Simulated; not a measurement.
# The stack of 2H-TaOS under 2H-WS2, shifted by two thirds of the diagonal under a gate, part 2 of 3

Aim: charge, voltage and capacitance of the stack of 2H-TaOS under 2H-WS2, shifted by two thirds of the diagonal in a field-effect set-up.

Plane-wave DFT, LDA, built-in PAW.

So far. Step 2 (Relaxing the slab): The lattice constant a goes from 3.181 to 3.111 Å.

## Step 3: Gated layer, added electrons 0, start network

The slab is cut off from its images along the normal. A charged sheet stands for each gate, the layer takes the opposite charge, and a barrier ahead of the sheet keeps electrons from leaking to it. The uncharged case sets the zero; a dense mesh is needed because few carriers fill a small part of the zone.

The cell differs from the one that the last finished run ended in (c 49.994 → 48.042 Å).

File input.yaml:

```yaml
crystal:
  lattice:
    - [3.1108696344, 0.0, 0.0]
    - [-1.5554348172, 2.6940921313, 0.0]
    - [0.0, 0.0, 48.0419993407]
  atoms:
    - { symbol: S, position: [0.3333333333, 0.6666666667, 0.4110986277] }
    - { symbol: Ta, position: [0.0, 0.0, 0.4452573401] }
    - { symbol: O, position: [0.3333333333, 0.6666666667, 0.4671425914] }
    - { symbol: S, position: [0.0, 0.0, 0.5237078774] }
    - { symbol: W, position: [0.6666666667, 0.3333333333, 0.5562926721] }
    - { symbol: S, position: [0.0, 0.0, 0.5889013723] }
  periodic: [true, true, false]
  symmetry: { detect: true }
kpoints:
  mp_grid: { grid: [54, 54, 1] }
  band_path:
    path: [[0, 0, 0], [0.5, 0, 0], [0.33333333, 0.33333333, 0], [0, 0, 0]]
    npoints: 16
hamiltonian:
  xc: lda
scf:
  occupations: { method: fermi_dirac, width: 0.02585 }
  convergence: { dr2_threshold: 1.0e-10 }
output:
  forces: true
  eigenvalues: true
  dos: { projected: true, e_range: [-3, 3], de: 0.01 }
  write_potential: true
  write_density: true
  volumetric_format: npy
  elf: true
external_charges:
  - { charge: 0, barrier: 10, axis: 3, height: 30.792, sigma: 0.25 }
```

Started as:

```
dft run input.yaml --threads 4 --pin off --max-ram 12288MiB --backend cpu --events-out ev --progress --plain --runs-dir out
```

Numbers of over 12 decimals in the logs are rounded to 6 here.

What it wrote:

```text
[...]
Crystal: 6 atoms, lattice volume = 402.639 Å³
Basis set: ecut = 420 eV, 7829 PW (Γ)
Bands: 32, of which v1, the nominal top of the filled ones, is band 26 counted from 1 (25 counted from 0)
Symmetry: 6 space group operations
[...]
k-points: 271 of 2916 (time reversal used)
[...]
SCF iter   1: F=—  HF=-22981.571728 eV  |F-HF|=—  |Δ(HF+E_count)|=         —  Δρ=7.55e-3  dr2=4.80e-1  ethr=1.77e-3  ⟨swp⟩=19.2  Hψ=80211  notcnv=0  defer=3
[...]
SCF iter  23: F=-22981.499936 eV  HF=-22981.499936 eV  |F-HF|=3.57e-10  |Δ(HF+E_count)|=  1.42e-10  Δρ=9.84e-8  dr2=6.49e-11  ethr=1.00e-12  ⟨swp⟩=24.4  Hψ=89794  notcnv=0
SCF 1 converged in 23 iterations: F = -22981.499936 eV  dr2 = 6.49e-11
[...]
NSCF: frozen V_eff on 49 k-points
[...]
SCF converged after 23 iterations
Free energy (F): -22981.499936 eV
[...]
Internal energy: -22981.491127 eV  (E = F + TS)
E sigma→0 (E₀):  -22981.495531 eV
Entropy (-TS):   -0.008809 eV (-1.468 meV/atom)
Fermi energy:    -5.921416 eV
[...]
--- Forces (eV/Å), atoms and charges each counted from 1 ---
  atom   1  S      0.00000000    -0.00000000     0.01390693
  atom   2  Ta     0.00000000    -0.00000000    -0.03334451
  atom   3  O      0.00000000    -0.00000000     0.02012104
  atom   4  S      0.00000000    -0.00000000     0.00082733
  atom   5  W      0.00000000     0.00000000    -0.01478910
  atom   6  S     -0.00000000    -0.00000000    -0.07704927
  external charge   1     0.00000000     0.00000000     0.09285916
  max |Σ_I F_I| component, the external charges' with the atoms': 2.53e-3 eV/Å
--- Band table (eV; the first three rows and the last of 271) ---
  k-point 0: bands = [... 22 lower, -7.0945, -7.0945, -6.0240, -4.3007, -2.8102, -2.8102, -2.6369, -2.6369, ... 2 higher]
  k-point 1: bands = [... 22 lower, -7.1123, -7.0998, -6.0257, -4.3102, -2.8173, -2.7981, -2.6546, -2.6432, ... 2 higher]
  k-point 2: bands = [... 22 lower, -7.1642, -7.1157, -6.0313, -4.3393, -2.8373, -2.7621, -2.7063, -2.6616, ... 2 higher]
  k-point 270: bands = [... 22 lower, -8.3096, -7.9508, -5.8874, -5.7647, -3.8393, -3.3098, -2.5965, -1.6114, ... 2 higher]
```

Run time: 3.7 min. Hardware: 4 threads of Arm Neoverse V1, shared host; peak memory 2.5 GiB.

Numbers from this step:

| Quantity | Value |
| --- | --- |
| energy at zero smearing | -22981.4955 eV |
| potential beyond the upper barrier and gate, less the barrier, from the Fermi level | 5.737 eV |

Running mean over a fixed 2.5 Å (it still follows the layers) of the planar mean; beyond a gate it holds the 10 eV model barrier. Electron's electrostatic potential energy less the Fermi level against z:

```tsv
z (Å)	electron's electrostatic potential energy less the Fermi level (eV)
4	6.11
5	6.11
6	6.11
7	6.11
8	6.11
9	6.11
10	6.11
11	6.11
12	6.11
13	6.11
14	6.11
15	6.11
16	6.10
17	6.05
18	4.67
19	-0.629
20	-6.89
21	-11.7
22	-9.82
23	-1.65
24	0.524
25	-4.15
26	-11.2
27	-11.4
28	-7.92
29	-1.10
30	6.08
31	11.5
32	15.2
33	15.7
34	15.7
35	15.7
36	15.7
37	15.7
38	15.7
39	15.7
40	15.7
41	15.7
42	15.7
43	15.7
44	15.7
```

The density of states has structure finer than the step of the table below, so its rows give means over 0.1 eV, whole bins alone (the curve runs from -3 to 2 eV). Peaks (eV: height): -2.17: 10.3, -1.86: 15.0, -1.63: 8.69, -1.21: 4.48, -0.89: 4.87, -0.08: 7.62.

The density of states by energy, zero at the Fermi level; means over each step:

energy (eV), density of states (states/eV a cell) and a bar:
```
     -2.9        2.6 #########
     -2.8        2.3 ########
     -2.7        2.3 ########
     -2.6        2.4 ########
     -2.5        2.5 #########
     -2.4        3.2 ###########
     -2.3        3.7 #############
     -2.2        6.4 ######################
     -2.1        8.7 ##############################
     -2.0        6.9 ########################
     -1.9        8.4 #############################
     -1.8        6.9 ########################
     -1.7        5.7 ####################
     -1.6        6.9 ########################
     -1.5        3.7 #############
     -1.4        2.9 ##########
     -1.3        2.8 ##########
     -1.2        3.8 #############
     -1.1        2.4 ########
     -1.0        1.6 #####
     -0.9        3.3 ############
     -0.8        2.7 #########
     -0.7        2.2 ########
     -0.6        2.0 #######
     -0.5        1.7 ######
     -0.4        1.5 #####
     -0.3        1.9 #######
     -0.2        4.1 ##############
     -0.1        5.8 ####################
      0.0        3.8 #############
      0.1        3.0 ##########
      0.2        0.7 ##
      0.3        0.5 ##
      0.4        0.4 ##
      0.5        0.4 #
      0.6        0.4 #
      0.7        0.3 #
      0.8        0.3 #
      0.9        0.3 #
      1.0        0.3 #
      1.1        0.3 #
      1.2        0.3 #
      1.3        0.2 #
      1.4        0.2 #
      1.5        0.2 #
      1.6        0.2 #
      1.7        0.0
```

Projected DOS per atom over height of the atomic layer and energy from the Fermi level. Layers: S Ta O S W S from below.

Ten even steps from '0' (0.00 states/eV) to '9' (2.83 states/eV), each cell a mean:
```
000000
000000
000000
000000
000000
000000
000000
010000
171000
082020
000030
000141
000161
000222
110313
630212
922313
923424
411534
200121
100121
200111
```
Columns: height of the atomic layer (Å) from 19.8 to 28.3 (not evenly spaced); rows upwards: energy from the Fermi level (eV) from -2.98 to 1.97.

Electronic bands along the path, in eV, zero at the Fermi level:

```tsv
point	band 22	band 23	band 24	band 25	band 26	band 27	band 28	band 29
Γ	-1.49	-1.17	-1.17	-0.10	1.62	3.11	3.11	3.28
halfway	-1.87	-1.61	-1.53	-0.92	0.18	2.38	2.74	3.19
M	-1.85	-1.56	-1.05	-0.91	-0.20	3.16	3.55	3.68
halfway	-2.71	-2.16	-1.90	-0.39	0.07	2.79	3.16	3.86
K	-3.31	-2.39	-2.03	0.03	0.16	2.08	2.61	3.32
halfway	-2.20	-1.66	-1.23	-0.88	0.06	2.07	2.97	3.14
Γ	-1.49	-1.17	-1.17	-0.10	1.62	3.11	3.11	3.28
```

Force by atom:

```tsv
atom	x (eV/Å)	y (eV/Å)	z (eV/Å)	size
S1	0.0000	0.0000	0.0139	0.0139
Ta2	0.0000	0.0000	-0.0333	0.0333
O3	0.0000	0.0000	0.0201	0.0201
S4	0.0000	0.0000	0.0008	0.0008
W5	0.0000	0.0000	-0.0148	0.0148
S6	0.0000	0.0000	-0.0770	0.0770
```

ELF in the ca plane at fractional y = 1.000, with atoms of Ta and S within 0.2 Å of it. It is the smooth field of the valence electrons, not physical close to the nuclei.

Ten even steps from '0' (0.00) to '9' (0.94), each cell a mean:
```
00000000000000000011215646620017994367324752
00000000000000001234532576311004898886223788
00000000000000013577774221244200366753222367
00000000000000125788876323566300012221342122
00000000000000025788875212455300134432232234
00000000000000002456652343222102688874222588
00000000000000000112323777510015997687324776
00000000000000000001115514720017992056324740
```
Columns run along c (16.0 Å, from fractional 0.26 to 0.59 of the cell), rows up along a (3.1 Å). Atoms in or near the plane, at fractional coordinates: Ta at (0.45, 0.00), S at (0.52, 0.00), S at (0.59, 0.00).

Electrostatic potential energy in the ca plane at fractional y = 1.000, with atoms of Ta and S within 0.2 Å of it. With pseudopotentials it is smooth inside the atoms' cores, unlike the true potential.

Values in eV, 5 rows by 16 columns, each cell a mean:
```
  0  -2 -17 -45 -22  -2 -17 -39 -11 -15 -40 -10   1   9  10  10
 -1  -6  -9 -20  -9  -1  -4 -11 -14 -12 -11  -3   1   9  10  10
 -1  -9  -9  -8  -5  -1  -1  -5 -19 -16  -4  -1   1   9  10  10
  0  -4 -11 -30 -12  -1  -7 -20 -12 -12 -20  -4   1   9  10  10
  0  -2 -20 -46 -25  -2 -21 -40 -11 -17 -41 -13   1   9  10  10
```
Columns run along c (16.0 Å, from fractional 0.37 to 0.71 of the cell; values clipped at the 3rd and 97th percentile), rows up along a (3.1 Å). Atoms in or near the plane, at fractional coordinates: Ta at (0.45, 0.00), S at (0.52, 0.00), S at (0.59, 0.00).

Valence density in the ca plane at fractional y = 1.000, with atoms of Ta and S within 0.2 Å of it. It is the smooth field of the valence electrons, not physical close to the nuclei.

Ten steps, logarithmic in the rise over the least value, from '0' (0.0 e/Å³) to '9' (4.3 e/Å³), each cell a mean:
```
00000000000000000123347999852123576676445676
00000000000000001233446888643212466665445666
00000000000000001245555555543211244555555555
00000000000000001345554444554311123344665443
00000000000000001345554444554211233445665444
00000000000000001234455676543212355655555566
00000000000000000123447999742113567776445677
00000000000000000122348999952123575566445664
```
Columns run along c (16.0 Å, from fractional 0.26 to 0.59 of the cell), rows up along a (3.1 Å). Atoms in or near the plane, at fractional coordinates: Ta at (0.45, 0.00), S at (0.52, 0.00), S at (0.59, 0.00).

There is no gap.

## Step 4: Gated layer, added electrons 1×10¹³ per cm²

Changes to input.yaml since step 3:

```diff
@@ -14,2 +14,3 @@
   symmetry: { detect: true }
+total_charge: -0.008381
 kpoints:
@@ -27,3 +28,2 @@
   eigenvalues: true
-  dos: { projected: true, e_range: [-3, 3], de: 0.01 }
   write_potential: true
@@ -31,4 +31,4 @@
   volumetric_format: npy
-  elf: true
 external_charges:
   - { charge: 0, barrier: 10, axis: 3, height: 30.792, sigma: 0.25 }
+  - { charge: 0.008381, axis: 3, height: 32.292, sigma: 0.33 }
```

What it wrote:

```text
[...]
Crystal: 6 atoms, lattice volume = 402.639 Å³
Basis set: ecut = 420 eV, 7829 PW (Γ)
Bands: 32, of which v1, the nominal top of the filled ones, is band 26 counted from 1 (25 counted from 0)
Symmetry: 6 space group operations
[...]
k-points: 271 of 2916 (time reversal used)
[...]
SCF iter   1: F=—  HF=-22983.642011 eV  |F-HF|=—  |Δ(HF+E_count)|=         —  Δρ=4.03e-2  dr2=7.44e0  ethr=3.10e-3  ⟨swp⟩=17.9  Hψ=79474  notcnv=0
[...]
SCF iter  18: F=-22981.545699 eV  HF=-22981.545699 eV  |F-HF|=1.64e-10  |Δ(HF+E_count)|=   1.05e-9  Δρ=1.14e-7  dr2=8.60e-11  ethr=1.00e-12  ⟨swp⟩=25.5  Hψ=93871  notcnv=0
SCF 1 converged in 18 iterations: F = -22981.545699 eV  dr2 = 8.60e-11
[...]
SCF converged after 18 iterations
Free energy (F): -22981.545699 eV
[...]
Internal energy: -22981.537156 eV  (E = F + TS)
E sigma→0 (E₀):  -22981.541427 eV
Entropy (-TS):   -0.008543 eV (-1.424 meV/atom)
Fermi energy:    -5.627393 eV
[...]
--- Forces (eV/Å), atoms and charges each counted from 1 ---
  atom   1  S      0.00000000    -0.00000000     0.01587555
  atom   2  Ta     0.00000000    -0.00000000    -0.04299726
  atom   3  O      0.00000000    -0.00000000     0.02790475
  atom   4  S      0.00000000     0.00000000     0.00254335
  atom   5  W      0.00000000     0.00000000    -0.00873320
  atom   6  S     -0.00000000    -0.00000000    -0.08816925
  external charge   1     0.00000000     0.00000000     0.09686132
  external charge   2     0.00000000     0.00000000    -0.00075723
  max |Σ_I F_I| component, the external charges' with the atoms': 2.53e-3 eV/Å
--- Band table (eV; the first three rows and the last of 271) ---
  k-point 0: bands = [... 22 lower, -6.7999, -6.7999, -5.7676, -4.0079, -2.5505, -2.5505, -2.3768, -2.3768, ... 2 higher]
  k-point 1: bands = [... 22 lower, -6.8178, -6.8053, -5.7693, -4.0174, -2.5577, -2.5384, -2.3945, -2.3830, ... 2 higher]
  k-point 2: bands = [... 22 lower, -6.8697, -6.8212, -5.7747, -4.0464, -2.5783, -2.5027, -2.4458, -2.4012, ... 2 higher]
  k-point 270: bands = [... 22 lower, -8.0551, -7.6575, -5.6240, -5.4702, -3.5752, -3.0172, -2.3426, -1.3514, ... 2 higher]
```

Run time: 3.5 min. Hardware: 4 threads; peak memory 2.5 GiB.

This step gave:

- energy at zero smearing: -22981.5414 eV
- potential beyond the upper barrier and gate, less the barrier, from the Fermi level: 5.149 eV

Electronic bands along the path, in eV, zero at the Fermi level:

```tsv
point	band 22	band 23	band 24	band 25	band 26	band 27	band 28	band 29
Γ	-1.52	-1.17	-1.17	-0.14	1.62	3.08	3.08	3.25
halfway	-1.90	-1.61	-1.57	-0.95	0.18	2.34	2.70	3.19
M	-1.86	-1.56	-1.09	-0.95	-0.20	3.13	3.52	3.68
halfway	-2.73	-2.20	-1.90	-0.42	0.07	2.76	3.15	3.83
K	-3.34	-2.43	-2.03	0.00	0.16	2.05	2.61	3.28
halfway	-2.24	-1.67	-1.27	-0.91	0.06	2.03	2.94	3.11
Γ	-1.52	-1.17	-1.17	-0.14	1.62	3.08	3.08	3.25
```

Force by atom:

```tsv
atom	x (eV/Å)	y (eV/Å)	z (eV/Å)	size
S1	0.0000	0.0000	0.0159	0.0159
Ta2	0.0000	0.0000	-0.0430	0.0430
O3	0.0000	0.0000	0.0279	0.0279
S4	0.0000	0.0000	0.0025	0.0025
W5	0.0000	0.0000	-0.0087	0.0087
S6	0.0000	0.0000	-0.0882	0.0882
```

Against the uncharged case this takes +0.59 V.

## Step 5: Gated layer, added electrons -1×10¹³ per cm²

Changes to input.yaml since step 4:

```diff
@@ -14,3 +14,3 @@
   symmetry: { detect: true }
-total_charge: -0.008381
+total_charge: 0.008381
 kpoints:
@@ -33,2 +33,2 @@
   - { charge: 0, barrier: 10, axis: 3, height: 30.792, sigma: 0.25 }
-  - { charge: 0.008381, axis: 3, height: 32.292, sigma: 0.33 }
+  - { charge: -0.008381, axis: 3, height: 32.292, sigma: 0.33 }
```

What it wrote:

```text
[...]
Crystal: 6 atoms, lattice volume = 402.639 Å³
Basis set: ecut = 420 eV, 7829 PW (Γ)
Bands: 32, of which v1, the nominal top of the filled ones, is band 25 counted from 1 (24 counted from 0)
Symmetry: 6 space group operations
[...]
k-points: 271 of 2916 (time reversal used)
[...]
--- Band table (eV; the first three rows and the last of 271) ---
  k-point 0: bands = [... 21 lower, -7.6795, -7.3851, -7.3851, -6.2844, -4.5902, -3.0750, -3.0750, -2.9012, ... 3 higher]
  k-point 1: bands = [... 21 lower, -7.6515, -7.4030, -7.3905, -6.2862, -4.5997, -3.0819, -3.0628, -2.9189, ... 3 higher]
  k-point 2: bands = [... 21 lower, -7.5897, -7.4548, -7.4064, -6.2919, -4.6288, -3.1015, -3.0269, -2.9707, ... 3 higher]
  k-point 270: bands = [... 21 lower, -9.4879, -8.5680, -8.2407, -6.1554, -6.0554, -4.1082, -3.5992, -2.8549, ... 3 higher]
[key lines of the parts left out:]
SCF converged after 17 iterations
Free energy (F): -22981.449560 eV
Fermi energy:    -6.211735 eV
```

Wall time 3.3 min (4 threads); peak memory 2.5 GiB; 13 min of CPU time.

The electronic bands at the labelled points (eV, zero at the Fermi level):

```tsv
point	band 22	band 23	band 24	band 25	band 26	band 27	band 28	band 29
Γ	-1.47	-1.17	-1.17	-0.07	1.62	3.14	3.14	3.31
halfway	-1.84	-1.61	-1.50	-0.89	0.18	2.41	2.76	3.20
M	-1.85	-1.56	-1.03	-0.89	-0.20	3.18	3.58	3.68
halfway	-2.69	-2.13	-1.89	-0.36	0.07	2.81	3.16	3.88
K	-3.28	-2.36	-2.03	0.06	0.16	2.10	2.61	3.36
halfway	-2.18	-1.66	-1.20	-0.86	0.06	2.10	3.00	3.16
Γ	-1.47	-1.17	-1.17	-0.07	1.62	3.14	3.14	3.31
```

Against the uncharged case this takes -0.58 V.

## Step 6: Gated layer, added electrons 3×10¹³ per cm²

Changes to input.yaml since step 5:

```diff
@@ -14,3 +14,3 @@
   symmetry: { detect: true }
-total_charge: 0.008381
+total_charge: -0.025143
 kpoints:
@@ -33,2 +33,2 @@
   - { charge: 0, barrier: 10, axis: 3, height: 30.792, sigma: 0.25 }
-  - { charge: -0.008381, axis: 3, height: 32.292, sigma: 0.33 }
+  - { charge: 0.025143, axis: 3, height: 32.292, sigma: 0.33 }
```

What it wrote:

```text
[...]
Crystal: 6 atoms, lattice volume = 402.639 Å³
Basis set: ecut = 420 eV, 7829 PW (Γ)
Bands: 32, of which v1, the nominal top of the filled ones, is band 26 counted from 1 (25 counted from 0)
Symmetry: 6 space group operations
[...]
k-points: 271 of 2916 (time reversal used)
[...]
--- Band table (eV; the first three rows and the last of 271) ---
  k-point 0: bands = [... 22 lower, -6.1285, -6.1285, -5.3215, -3.3489, -2.1145, -2.1145, -1.9348, -1.9348, ... 2 higher]
  k-point 1: bands = [... 22 lower, -6.1463, -6.1338, -5.3233, -3.3583, -2.1223, -2.1027, -1.9520, -1.9407, ... 2 higher]
  k-point 2: bands = [... 22 lower, -6.1984, -6.1497, -5.3288, -3.3872, -2.1447, -2.0686, -2.0013, -1.9572, ... 2 higher]
  k-point 270: bands = [... 22 lower, -7.6142, -6.9952, -5.1816, -4.7986, -3.1322, -2.3604, -1.9115, -0.9081, ... 2 higher]
[key lines of the parts left out:]
SCF converged after 19 iterations
Free energy (F): -22981.622433 eV
Fermi energy:    -4.959257 eV
```

Run time: 3.6 min. Hardware: 4 threads; peak memory 2.5 GiB; 14 min of CPU time.

Against the uncharged case this takes +1.92 V.

## Step 7: Gated layer, added electrons -3×10¹³ per cm²

Changes to input.yaml since step 6:

```diff
@@ -14,3 +14,3 @@
   symmetry: { detect: true }
-total_charge: -0.025143
+total_charge: 0.025143
 kpoints:
@@ -33,2 +33,2 @@
   - { charge: 0, barrier: 10, axis: 3, height: 30.792, sigma: 0.25 }
-  - { charge: 0.025143, axis: 3, height: 32.292, sigma: 0.33 }
+  - { charge: -0.025143, axis: 3, height: 32.292, sigma: 0.33 }
```

What it wrote:

```text
[...]
Crystal: 6 atoms, lattice volume = 402.639 Å³
Basis set: ecut = 420 eV, 7829 PW (Γ)
Bands: 32, of which v1, the nominal top of the filled ones, is band 25 counted from 1 (24 counted from 0)
Symmetry: 6 space group operations
[...]
k-points: 271 of 2916 (time reversal used)
[...]
--- Band table (eV; the first three rows and the last of 271) ---
  k-point 0: bands = [... 21 lower, -8.2202, -7.9588, -7.9588, -6.8131, -5.1625, -3.6142, -3.6142, -3.4367, ... 3 higher]
  k-point 1: bands = [... 21 lower, -8.1898, -7.9766, -7.9642, -6.8150, -5.1720, -3.6210, -3.6021, -3.4543, ... 3 higher]
  k-point 2: bands = [... 21 lower, -8.1241, -8.0285, -7.9801, -6.8209, -5.2012, -3.6401, -3.5669, -3.5060, ... 3 higher]
  k-point 270: bands = [... 21 lower, -10.0189, -9.0923, -8.8137, -6.6986, -6.6291, -4.6547, -4.1712, -3.3806, ... 3 higher]
[key lines of the parts left out:]
SCF converged after 16 iterations
Free energy (F): -22981.335155 eV
Fermi energy:    -6.784821 eV
```

Elapsed: 3.3 min, on 4 threads; peak memory 2.5 GiB; 13 min of CPU time.

The electronic bands at the labelled points (eV, zero at the Fermi level):

```tsv
point	band 22	band 23	band 24	band 25	band 26	band 27	band 28	band 29
Γ	-1.44	-1.17	-1.17	-0.03	1.62	3.17	3.17	3.35
halfway	-1.81	-1.61	-1.45	-0.86	0.18	2.46	2.79	3.20
M	-1.84	-1.56	-0.99	-0.85	-0.20	3.20	3.61	3.68
halfway	-2.66	-2.09	-1.89	-0.33	0.07	2.84	3.16	3.91
K	-3.23	-2.31	-2.03	0.09	0.16	2.13	2.61	3.40
halfway	-2.14	-1.66	-1.16	-0.82	0.06	2.14	3.03	3.17
Γ	-1.44	-1.17	-1.17	-0.03	1.62	3.17	3.17	3.35
```

Against the uncharged case this takes -1.73 V.

## Step 8: Gated layer, added electrons 10×10¹³ per cm²

Changes to input.yaml since step 7:

```diff
@@ -14,3 +14,3 @@
   symmetry: { detect: true }
-total_charge: 0.025143
+total_charge: -0.08381
 kpoints:
@@ -28,2 +28,3 @@
   eigenvalues: true
+  dos: { projected: true, e_range: [-3, 3], de: 0.01 }
   write_potential: true
@@ -31,4 +32,5 @@
   volumetric_format: npy
+  elf: true
 external_charges:
   - { charge: 0, barrier: 10, axis: 3, height: 30.792, sigma: 0.25 }
-  - { charge: -0.025143, axis: 3, height: 32.292, sigma: 0.33 }
+  - { charge: 0.08381, axis: 3, height: 32.292, sigma: 0.33 }
```

What it wrote:

```text
[...]
Crystal: 6 atoms, lattice volume = 402.639 Å³
Basis set: ecut = 420 eV, 7829 PW (Γ)
Bands: 32, of which v1, the nominal top of the filled ones, is band 26 counted from 1 (25 counted from 0)
Symmetry: 6 space group operations
[...]
k-points: 271 of 2916 (time reversal used)
[...]
--- Band table (eV; the first three rows and the last of 271) ---
  k-point 0: bands = [... 22 lower, -3.9046, -3.5916, -3.5916, -0.8723, -0.8539, -0.8539, -0.6040, -0.6040, ... 2 higher]
  k-point 1: bands = [... 22 lower, -3.9066, -3.6094, -3.5969, -0.8873, -0.8627, -0.8447, -0.6146, -0.6072, ... 2 higher]
  k-point 2: bands = [... 22 lower, -3.9132, -3.6612, -3.6124, -0.9272, -0.8939, -0.8202, -0.6441, -0.6139, ... 2 higher]
  k-point 270: bands = [... 22 lower, -5.9116, -4.5141, -3.8774, -2.2614, -1.8315, -0.6371, -0.0129, 0.5148, ... 2 higher]
[key lines of the parts left out:]
SCF converged after 19 iterations
Free energy (F): -22981.709233 eV
Fermi energy:    -2.437287 eV
```

The job ended after 3.8 min (4 threads; peak memory 2.5 GiB; 15 min of CPU time).

Against the uncharged case this takes +6.97 V.

[end of part 2 of 3]

[Logs are printed without paths, hosts, clocks, repeated set-up lines and the standing remarks that a program may print on its own settings, such as how far it seeks lower states.]

[Hosts, paths, dates, database ids (printed as entryN), source tags and the programs' standing remarks are cut or masked in the printed files.]

[Maps of the electrostatic potential energy from the program leave out the sawtooth potential of an applied field or a dipole correction, so their vacuum need not be flat; planar profiles and work functions include it.]
